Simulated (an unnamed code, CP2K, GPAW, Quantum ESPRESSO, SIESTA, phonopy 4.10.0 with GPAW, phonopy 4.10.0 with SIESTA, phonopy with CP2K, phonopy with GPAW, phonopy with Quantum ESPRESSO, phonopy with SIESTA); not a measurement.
# In2S (Fm-3m): zone-centre modes from displaced atoms, part 2 of 3

Wanted: relaxed cell and Γ modes of In2S (Fm-3m), from more than one program.

Quantum ESPRESSO 7.5; DFT LDA, scalar-relativistic, plane waves, JTH PAW pseudopotentials (first level; the others are named where they enter).

So far, highest optical zone-centre mode (no LO-TO term) (cm⁻¹): step 5 (from forces to phonons, Quantum ESPRESSO LDA (own cell)) 132.

The structure was built from a prototype and need not be the compound's stable phase.

### Step 8. From forces to phonons, GPAW LDA (own cell)

Level of this step: DFT LDA, scalar-relativistic, plane waves, GPAW PAW setups (phonopy 4.10.0 with GPAW).

The input, phonons.py:

```python
import numpy as np
import phonopy

ph = phonopy.load('phonopy_disp.yaml', produce_fc=False, is_nac=False)
f = np.load('forces.npy')
ph.forces = f - f.mean(axis=1, keepdims=True)
ph.produce_force_constants()
ph.symmetrize_force_constants()
ph.run_qpoints([[0, 0, 0]])
print('THz', np.round(ph.qpoints.frequencies[0], 3))
ph.set_irreps([0, 0, 0], degeneracy_tolerance=0.05)
ph.show_irreps()
```

Started as:

```sh
$ python phonons.py
```

The program printed:

```text
THz [-0.     0.     0.     2.496  2.496  2.496  3.81   3.81   3.81 ]

-------------------------------
  Irreducible representations
-------------------------------
q-point: [0. 0. 0.]
Point group: m-3m
Point group at q-point: m-3m

Original rotation matrices:

     1         2         3         4         5         6
 --------  --------  --------  --------  --------  --------
  1  0  0  -1  0  0   1  1  1  -1 -1 -1   0  1  0   0 -1  0
  0  1  0   0 -1  0   0  0 -1   0  0  1   1  0  0  -1  0  0
  0  0  1   0  0 -1  -1  0  0   1  0  0  -1 -1 -1   1  1  1

     7         8         9        10        11        12
 --------  --------  --------  --------  --------  --------
  0  0 -1   0  0  1  -1 -1 -1   1  1  1   0 -1  0   0  1  0
  1  1  1  -1 -1 -1   0  0  1   0  0 -1  -1  0  0   1  0  0
  0 -1  0   0  1  0   0  1  0   0 -1  0   0  0 -1   0  0  1

    13        14        15        16        17        18
 --------  --------  --------  --------  --------  --------
  0  0  1   0  0 -1  -1  0  0   1  0  0   0  0  1   0  0 -1
 -1 -1 -1   1  1  1   0 -1  0   0  1  0   1  0  0  -1  0  0
  1  0  0  -1  0  0   1  1  1  -1 -1 -1   0  1  0   0 -1  0

    19        20        21        22        23        24
 --------  --------  --------  --------  --------  --------
 -1  0  0   1  0  0  -1 -1 -1   1  1  1   0 -1  0   0  1  0
  1  1  1  -1 -1 -1   0  1  0   0 -1  0   0  0 -1   0  0  1
  0  0 -1   0  0  1   1  0  0  -1  0  0   1  1  1  -1 -1 -1

    25        26        27        28        29        30
 --------  --------  --------  --------  --------  --------
  0  1  0   0 -1  0   0  0 -1   0  0  1   1  0  0  -1  0  0
 -1 -1 -1   1  1  1   0 -1  0   0  1  0   0  0  1   0  0 -1
  0  0  1   0  0 -1  -1  0  0   1  0  0  -1 -1 -1   1  1  1

    31        32        33        34        35        36
 --------  --------  --------  --------  --------  --------
  1  1  1  -1 -1 -1   0  1  0   0 -1  0   0  0 -1   0  0  1
[...]
37        38        39        40        41        42
 --------  --------  --------  --------  --------  --------
[...]
43        44        45        46        47        48
 --------  --------  --------  --------  --------  --------
[...]
Transformation matrix:

 0.000  0.500  0.500
 0.500  0.000  0.500
 0.500  0.500  0.000

Rotation matrices after transformation matrix:

     E         i        C4        S4       C4^2       sgh
 --------  --------  --------  --------  --------  --------
[...]
C4        S4       C4^2       sgh       C2        sgd
 --------  --------  --------  --------  --------  --------
[...]
C4^2       sgh       C2        sgd       C3        S6
 --------  --------  --------  --------  --------  --------
[...]
C2        sgd       C3        S6        C4        S4
 --------  --------  --------  --------  --------  --------
[...]
C3        S6        C2        sgd       C3        S6
 --------  --------  --------  --------  --------  --------
[...]
C4        S4        C3        S6        C4        S4
 --------  --------  --------  --------  --------  --------
[...]
0  1  0   0 -1  0   0  0  1   0  0 -1   0  0  1   0  0 -1
  1  0  0  -1  0  0   1  0  0  -1  0  0   0 -1  0   0  1  0

    C3        S6        C2        sgd       C3        S6
 --------  --------  --------  --------  --------  --------
  0 -1  0   0  1  0  -1  0  0   1  0  0   0 -1  0   0  1  0
  0  0  1   0  0 -1   0  0  1   0  0 -1   0  0 -1   0  0  1
 -1  0  0   1  0  0   0  1  0   0 -1  0   1  0  0  -1  0  0

    C2        sgd       C3        S6        C4        S4
 --------  --------  --------  --------  --------  --------
 -1  0  0   1  0  0   0  1  0   0 -1  0   1  0  0  -1  0  0
  0  0 -1   0  0  1   0  0 -1   0  0  1   0  0 -1   0  0  1
  0 -1  0   0  1  0  -1  0  0   1  0  0   0  1  0   0 -1  0

Character table:

  1 (  -0.000): T1u
    ( 3,   0.0) ( 3, 180.0) ( 1,   0.0) ( 1, 180.0) ( 1, 180.0) ( 1,   0.0)
    ( 1,   0.0) ( 1, 180.0) ( 1, 180.0) ( 1,   0.0) ( 1, 180.0) ( 1,   0.0)
    ( 1, 180.0) ( 1,   0.0) ( 1, 180.0) ( 1,   0.0) ( 0,   0.0) ( 0,   0.0)
    ( 1, 180.0) ( 1,   0.0) ( 0,   0.0) ( 0,   0.0) ( 1,   0.0) ( 1, 180.0)
    ( 0,   0.0) ( 0,   0.0) ( 1, 180.0) ( 1,   0.0) ( 0,   0.0) ( 0,   0.0)
    ( 1,   0.0) ( 1, 180.0) ( 0,   0.0) ( 0,   0.0) ( 1,   0.0) ( 1, 180.0)
    ( 0,   0.0) ( 0,   0.0) ( 1, 180.0) ( 1,   0.0) ( 0,   0.0) ( 0,   0.0)
    ( 1, 180.0) ( 1,   0.0) ( 0,   0.0) ( 0,   0.0) ( 1,   0.0) ( 1, 180.0)

  4 (   2.496): T2g
    ( 3,   0.0) ( 3,   0.0) ( 1, 180.0) ( 1, 180.0) ( 1, 180.0) ( 1, 180.0)
    ( 1, 180.0) ( 1, 180.0) ( 1, 180.0) ( 1, 180.0) ( 1,   0.0) ( 1,   0.0)
    ( 1, 180.0) ( 1, 180.0) ( 1,   0.0) ( 1,   0.0) ( 0,   0.0) ( 0,   0.0)
    ( 1,   0.0) ( 1,   0.0) ( 0,   0.0) ( 0,   0.0) ( 1, 180.0) ( 1, 180.0)
    ( 0,   0.0) ( 0,   0.0) ( 1,   0.0) ( 1,   0.0) ( 0,   0.0) ( 0,   0.0)
    ( 1, 180.0) ( 1, 180.0) ( 0,   0.0) ( 0,   0.0) ( 1, 180.0) ( 1, 180.0)
    ( 0,   0.0) ( 0,   0.0) ( 1,   0.0) ( 1,   0.0) ( 0,   0.0) ( 0,   0.0)
    ( 1,   0.0) ( 1,   0.0) ( 0,   0.0) ( 0,   0.0) ( 1, 180.0) ( 1, 180.0)

  7 (   3.810): T1u
    ( 3,   0.0) ( 3, 180.0) ( 1,   0.0) ( 1, 180.0) ( 1, 180.0) ( 1,   0.0)
    ( 1,   0.0) ( 1, 180.0) ( 1, 180.0) ( 1,   0.0) ( 1, 180.0) ( 1,   0.0)
    ( 1, 180.0) ( 1,   0.0) ( 1, 180.0) ( 1,   0.0) ( 0,   0.0) ( 0,   0.0)
    ( 1, 180.0) ( 1,   0.0) ( 0,   0.0) ( 0,   0.0) ( 1,   0.0) ( 1, 180.0)
    ( 0,   0.0) ( 0,   0.0) ( 1, 180.0) ( 1,   0.0) ( 0,   0.0) ( 0,   0.0)
    ( 1,   0.0) ( 1, 180.0) ( 0,   0.0) ( 0,   0.0) ( 1,   0.0) ( 1, 180.0)
    ( 0,   0.0) ( 0,   0.0) ( 1, 180.0) ( 1,   0.0) ( 0,   0.0) ( 0,   0.0)
    ( 1, 180.0) ( 1,   0.0) ( 0,   0.0) ( 0,   0.0) ( 1,   0.0) ( 1, 180.0)
```

Worked out from the results:

- highest optical zone-centre mode (no LO-TO term): 127.1 cm⁻¹
- lowest optical zone-centre mode: 83.26 cm⁻¹

No LO-TO term; unit eigenvectors of the mass-weighted matrix. Modes at Γ, with each element's share of the kinetic energy:

| mode | frequency (cm⁻¹) | symmetry | S % | In % |
| --- | --- | --- | --- | --- |
| 1 | 0.0 | T1u | 12 | 88 |
| 2 | 0.0 | T1u | 12 | 88 |
| 3 | 0.0 | T1u | 12 | 88 |
| 4 | 83.3 | T2g | 0 | 100 |
| 5 | 83.3 | T2g | 0 | 100 |
| 6 | 83.3 | T2g | 0 | 100 |
| 7 | 127.1 | T1u | 88 | 12 |
| 8 | 127.1 | T1u | 88 | 12 |
| 9 | 127.1 | T1u | 88 | 12 |

Displacements in mode 4 (83.3 cm⁻¹), the largest set to 1:
```
S1   0.00  0.00  0.00
In2  0.12  1.00  0.10
In3 -0.12 -1.00 -0.10
```

Displacements in mode 9 (127.1 cm⁻¹), the largest set to 1:
```
S1   0.00  0.00  1.00
In2  0.00  0.00 -0.14
In3  0.00  0.00 -0.14
```

The highest optical mode goes from 132 cm⁻¹ in the first level to 127 cm⁻¹, in a cell 0.9 % larger, which alone would push it that way.

### Step 9. Side by side: Quantum ESPRESSO LDA JTH PAW 40 (own cell) and GPAW LDA 500 (own cell)

Both runs label their modes, so like is set beside like.

Worked out from the results:

* root-mean-square difference: 3.57 cm⁻¹
* largest difference: 4.63 cm⁻¹

Optical modes, paired by symmetry label. Frequencies side by side, by row:

| q (reciprocal lattice) | mode | Quantum ESPRESSO LDA JTH PAW 40 (own cell) (cm⁻¹) | GPAW LDA 500 (own cell) (cm⁻¹) |
| --- | --- | --- | --- |
| 0 0 0 | 4 | 85.28 | 83.26 |
| 0 0 0 | 5 | 85.28 | 83.26 |
| 0 0 0 | 6 | 85.28 | 83.26 |
| 0 0 0 | 7 | 131.7 | 127.1 |
| 0 0 0 | 8 | 131.7 | 127.1 |
| 0 0 0 | 9 | 131.7 | 127.1 |

The largest difference on the solved modes is 4.6 cm⁻¹, 3.5 % of the first level's highest frequency, on a mode that goes from 132 to 127 cm⁻¹.

### Step 10. Displaced cells, SIESTA LDA SZP

Strictly confined atomic orbitals (SZP) keep the basis small; forces then carry an error of the basis and a ripple from the real-space grid.

This step: DFT LDA, numerical atomic orbitals (SZP), PseudoDojo norm-conserving pseudopotentials converted to PSML (SIESTA 5.4.2).

The input, forces.py:

```python
import os
import numpy as np
from ase.io import read, write
from ase.units import Rydberg
from ase.calculators.siesta import Siesta
from ase.calculators.siesta.parameters import Species
from glob import glob

def calculator(label):
    return Siesta(label='siesta', directory=label, command='mpirun -n 4 siesta < PREFIX.fdf > PREFIX.out', xc='PW92', basis_set='SZP',
                  energy_shift=0.02 * Rydberg, mesh_cutoff=800 * Rydberg, spin='non-polarized', pseudo_path=os.path.abspath('pseudo'), symlink_pseudos=True,
                  species=[Species(symbol=e, basis_set='SZP', pseudopotential=e + '.psml') for e in ['S', 'In']],
                  fdf_arguments={'kgrid.MonkhorstPack': ['10 0 0 0.0', '0 10 0 0.0', '0 0 10 0.0'], 'SCF.DM.Tolerance': 1e-6, 'MaxSCFIterations': 200, 'SCF.MustConverge': True,
                                 'ElectronicTemperature': '0.1 eV', 'SCF.Mixer.Weight': 0.2, 'SCF.Mixer.History': 8, 'Diag.ParallelOverK': True,
                                 'Grid.CellSampling': ['0.5 0.5 0.0', '0.5 0.0 0.5', '0.0 0.5 0.5']})

forces = []
for name in sorted(glob('POSCAR-*')):
    atoms = read(name, format='vasp')
    atoms.calc = calculator(name.replace('POSCAR', 'disp'))
    forces.append(atoms.get_forces())
    print(name, 'energy', round(atoms.get_potential_energy(), 6), 'eV  largest force', round(float(abs(forces[-1]).max()), 5), 'eV/A', flush=True)
np.save('forces.npy', np.array(forces))
```

The input, POSCAR:

```
S  In
 1.0000000000000000
     0.0000000000000000    3.4235022999999996    3.4235023000000009
     3.4235023000000000    0.0000000000000000    3.4235023000000013
     3.4235023000000009    3.4235023000000000    0.0000000000000000
 S   In 
   1   2
Direct
  0.0000000000000000 -0.0000000000000000  0.0000000000000000
  0.2500000000000001  0.2499999999999999  0.2500000000000001
  0.7500000000000000  0.7499999999999999  0.7500000000000001
```

The input, displace.py:

```python
import phonopy
from phonopy.interface.calculator import read_crystal_structure, write_supercells_with_displacements

cell, info = read_crystal_structure('POSCAR', interface_mode='vasp')
ph = phonopy.Phonopy(cell, supercell_matrix=[1, 1, 1], primitive_matrix='P')
ph.generate_displacements(distance=0.01)
write_supercells_with_displacements('vasp', ph.supercell, ph.supercells_with_displacements)
ph.save('phonopy_disp.yaml')
print(len(ph.supercells_with_displacements), 'displaced supercells of', len(ph.supercell), 'atoms')
```

Started as:

```sh
$ python displace.py
$ python forces.py
```

The program printed:

```text
POSCAR-001 energy -3902.47494 eV  largest force 0.01603 eV/A
POSCAR-002 energy -3902.47488 eV  largest force 0.02466 eV/A
```

Worked out from the results:

```
net force left over, by displaced cell : 3.40e-4, 6.00e-5 eV/Å
```

The largest force components lie between 0.016 and 0.025 eV/Å.

### Step 11. From forces to phonons, SIESTA LDA SZP

phonons.py is that of step 8.

Started as:

```sh
$ python phonons.py
```

The program printed:

```text
THz [-0.     0.     0.     3.521  3.521  3.521  4.461  4.461  4.461]

-------------------------------
  Irreducible representations
-------------------------------
q-point: [0. 0. 0.]
Point group: m-3m
Point group at q-point: m-3m

Original rotation matrices:

     1         2         3         4         5         6
 --------  --------  --------  --------  --------  --------
  1  0  0  -1  0  0   1  1  1  -1 -1 -1   0  1  0   0 -1  0
  0  1  0   0 -1  0   0  0 -1   0  0  1   1  0  0  -1  0  0
  0  0  1   0  0 -1  -1  0  0   1  0  0  -1 -1 -1   1  1  1

     7         8         9        10        11        12
 --------  --------  --------  --------  --------  --------
[...]
13        14        15        16        17        18
 --------  --------  --------  --------  --------  --------
[...]
37        38        39        40        41        42
[...]
43        44        45        46        47        48
[...]
Transformation matrix:

 0.000  0.500  0.500
 0.500  0.000  0.500
 0.500  0.500  0.000

[...]
C4        S4       C4^2       sgh       C2        sgd
[...]
C4^2       sgh       C2        sgd       C3        S6
[...]
C2        sgd       C3        S6        C4        S4
[...]
C3        S6        C2        sgd       C3        S6
[...]
C4        S4        C3        S6        C4        S4
[...]
C3        S6        C2        sgd       C3        S6
 --------  --------  --------  --------  --------  --------
[...]
C2        sgd       C3        S6        C4        S4
 --------  --------  --------  --------  --------  --------
[...]
0  0 -1   0  0  1   0  0 -1   0  0  1   0  0 -1   0  0  1
  0 -1  0   0  1  0  -1  0  0   1  0  0   0  1  0   0 -1  0

Character table:

  1 (  -0.000): T1u
    ( 3,   0.0) ( 3, 180.0) ( 1,   0.0) ( 1, 180.0) ( 1, 180.0) ( 1,   0.0)
    ( 1,   0.0) ( 1, 180.0) ( 1, 180.0) ( 1,   0.0) ( 1, 180.0) ( 1,   0.0)
    ( 1, 180.0) ( 1,   0.0) ( 1, 180.0) ( 1,   0.0) ( 0,   0.0) ( 0,   0.0)
[...]
4 (   3.521): T2g
[...]
7 (   4.461): T1u
[...]
( 0,   0.0) ( 0,   0.0) ( 1, 180.0) ( 1,   0.0) ( 0,   0.0) ( 0,   0.0)
    ( 1, 180.0) ( 1,   0.0) ( 0,   0.0) ( 0,   0.0) ( 1,   0.0) ( 1, 180.0)
```

Worked out from the results:

| Property | Result |
| --- | --- |
| highest optical zone-centre mode (no LO-TO term) | 148.8 cm⁻¹ |
| lowest optical zone-centre mode | 117.5 cm⁻¹ |

No LO-TO term; unit eigenvectors of the mass-weighted matrix. Modes at Γ, with each element's share of the kinetic energy:

| mode | frequency (cm⁻¹) | symmetry | S % | In % |
| --- | --- | --- | --- | --- |
| 1 | 0.0 | T1u | 12 | 88 |
| 2 | 0.0 | T1u | 12 | 88 |
| 3 | 0.0 | T1u | 12 | 88 |
| 4 | 117.5 | T2g | 0 | 100 |
| 5 | 117.5 | T2g | 0 | 100 |
| 6 | 117.5 | T2g | 0 | 100 |
| 7 | 148.8 | T1u | 88 | 12 |
| 8 | 148.8 | T1u | 88 | 12 |
| 9 | 148.8 | T1u | 88 | 12 |

Displacements in mode 6 (117.5 cm⁻¹), the largest set to 1:
```
S1   0.00  0.00  0.00
In2  0.00  1.00  0.52
In3  0.00 -1.00 -0.52
```

Displacements in mode 9 (148.8 cm⁻¹), the largest set to 1:
```
S1   0.00  0.15  1.00
In2  0.00 -0.02 -0.14
In3  0.00 -0.02 -0.14
```

The highest optical mode goes from 132 cm⁻¹ in the first level to 149 cm⁻¹ in the same cell.

### Step 12. Side by side: Quantum ESPRESSO LDA JTH PAW 40 (own cell) and SIESTA LDA SZP

Numbers from this step:

```
root-mean-square difference : 25.76 cm⁻¹
largest difference          : 32.18 cm⁻¹
```

Optical modes, paired by symmetry label. Frequencies side by side, by row:

| q (reciprocal lattice) | mode | Quantum ESPRESSO LDA JTH PAW 40 (own cell) (cm⁻¹) | SIESTA LDA SZP (cm⁻¹) |
| --- | --- | --- | --- |
| 0 0 0 | 4 | 85.28 | 117.5 |
| 0 0 0 | 5 | 85.28 | 117.5 |
| 0 0 0 | 6 | 85.28 | 117.5 |
| 0 0 0 | 7 | 131.7 | 148.8 |
| 0 0 0 | 8 | 131.7 | 148.8 |
| 0 0 0 | 9 | 131.7 | 148.8 |

The largest difference on the solved modes is 32.2 cm⁻¹, 24 % of the first level's highest frequency, on a mode that goes from 85 to 117 cm⁻¹. With one functional a miss of this size is no scatter between programs: it points to the atomic-orbital basis or the pseudopotentials of the second run.

### Step 13. Displaced cells, CP2K LDA DZVP-MOLOPT-SR-GTH

Gaussian orbitals (DZVP-MOLOPT-SR-GTH) carry the states and a plane-wave grid the density; both limit the forces.

This step: DFT LDA, Gaussian and plane waves, DZVP-MOLOPT-SR-GTH basis, GTH pseudopotentials (CP2K 2026.2).

The input, forces.py:

```python
import os
import numpy as np
from ase.io import read, write
from ase.units import Rydberg
from ase.calculators.cp2k import CP2K
from glob import glob

INP = '''&FORCE_EVAL
 &DFT
  &XC
   &XC_FUNCTIONAL PADE
   &END
  &END
  &MGRID
   REL_CUTOFF 60
  &END
  &QS
   EPS_DEFAULT 1E-12
  &END
  &KPOINTS
   SCHEME MONKHORST-PACK 10 10 10
   GAMMA_CENTERED T
  &END
  &SCF
   EPS_SCF 2E-8
   SCF_GUESS ATOMIC
   ADDED_MOS 8
   &DIAGONALIZATION
   &END
   &MIXING
    METHOD BROYDEN_MIXING
    ALPHA 0.2
    NBUFFER 10
   &END
   &SMEAR
    METHOD FERMI_DIRAC
    ELECTRONIC_TEMPERATURE 1160
   &END
  &END
 &END
&END'''

def calculator(label):
    return CP2K(command='mpirun -n 4 cp2k.psmp -s', label=label, xc=None, basis_set='DZVP-MOLOPT-SR-GTH', basis_set_file='BASIS_MOLOPT',
                potential_file='GTH_POTENTIALS', pseudo_potential='GTH-PADE', cutoff=800 * Rydberg, max_scf=200,
                stress_tensor=False, print_level='MEDIUM', inp=INP)

forces = []
for name in sorted(glob('POSCAR-*')):
    atoms = read(name, format='vasp')
    atoms.calc = calculator(name.replace('POSCAR', 'disp'))
    forces.append(atoms.get_forces())
    print(name, 'energy', round(atoms.get_potential_energy(), 6), 'eV  largest force', round(float(abs(forces[-1]).max()), 5), 'eV/A', flush=True)
    atoms.calc.close()
np.save('forces.npy', np.array(forces))
```

POSCAR is that of step 10.

displace.py is that of step 10.

Started as:

```sh
$ python displace.py
$ python forces.py
```

The program printed:

```text
POSCAR-001 energy -3346.601864 eV  largest force 0.01283 eV/A
POSCAR-002 energy -3346.601854 eV  largest force 0.01426 eV/A
```

Worked out from the results:

- net force left over, by displaced cell: 0, 0 eV/Å

The largest force components lie between 0.013 and 0.014 eV/Å.

(Part 2 of 3 ends here.)

[Host names and launcher messages were left out of these logs when they were recorded.]

[Logs are printed without paths, hosts, clocks, repeated set-up lines and the standing remarks that a program may print on its own settings, such as how far it seeks lower states.]

[Hosts, paths, dates, database ids (printed as entryN), source tags and the programs' standing remarks are cut or masked in the printed files.]
